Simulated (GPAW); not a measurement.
Entries from a set of simulations; values are calculated unless marked as measured.

```json
{"subject": "A Ta chain with a Li atom bridging one bond: transmission at several levels", "lattice_ang": [[9.0, 0.0, 0.0], [0.0, 9.0, 0.0], [0.0, 0.0, 33.8]], "atoms": [["Ta", 0.5, 0.5, 0.0355], ["Ta", 0.5, 0.5, 0.1065], ["Ta", 0.5, 0.5, 0.1775], ["Ta", 0.5, 0.5, 0.2485], ["Ta", 0.5, 0.5, 0.3195], ["Ta", 0.5, 0.5, 0.3905], ["Ta", 0.5, 0.5, 0.4615], ["Li", 0.7538, 0.5, 0.5], ["Ta", 0.5, 0.5, 0.5385], ["Ta", 0.5, 0.5, 0.6095], ["Ta", 0.5, 0.5, 0.6805], ["Ta", 0.5, 0.5, 0.7515], ["Ta", 0.5, 0.5, 0.8225], ["Ta", 0.5, 0.5, 0.8935], ["Ta", 0.5, 0.5, 0.9645]], "method": "GPAW LCAO, PAW setups; Landauer transmission from Green's functions with principal layers (ASE), zero bias (and 1 further level or step)", "program": "GPAW 26.7.0", "settings_of_one_run": "DZP basis, PBE, grid spacing 0.2 Å, smearing width 0.1 eV, energies (-2, 2, 0.05) eV, broadening 0.0001 eV, 1×1×3 SCF mesh, 10 k-points along the leads, period 12 Å, temperature 300 K, bias (0.1, 0.2, 0.5, 1, 1.5, 2) V", "cost": "6 runs, 20 min in all on 1 thread of Arm Neoverse V1, shared host (the runs of this entry)", "notes": "The geometry was built from estimated bond lengths and not relaxed, so the numbers describe this model structure. The run had no spin polarisation, so a magnetic state, which chains and small molecules with open shells often have, wasn’t tested. Spin-orbit coupling is left out, which matters for the heavy atoms here. The currents use the zero-bias T(E) throughout, which holds only while the bias is small against the distance to the nearest feature.", "results": {"conductance": "5.47 G₀", "transmission_at_the_fermi_level_mean_of_the_spins": "5.48"}}
```

[Logs are printed without paths, hosts, clocks, repeated set-up lines and the standing remarks that a program may print on its own settings, such as how far it seeks lower states.]

[Hosts, paths, dates, database ids (printed as entryN), source tags and the programs' standing remarks are cut or masked in the printed files.]
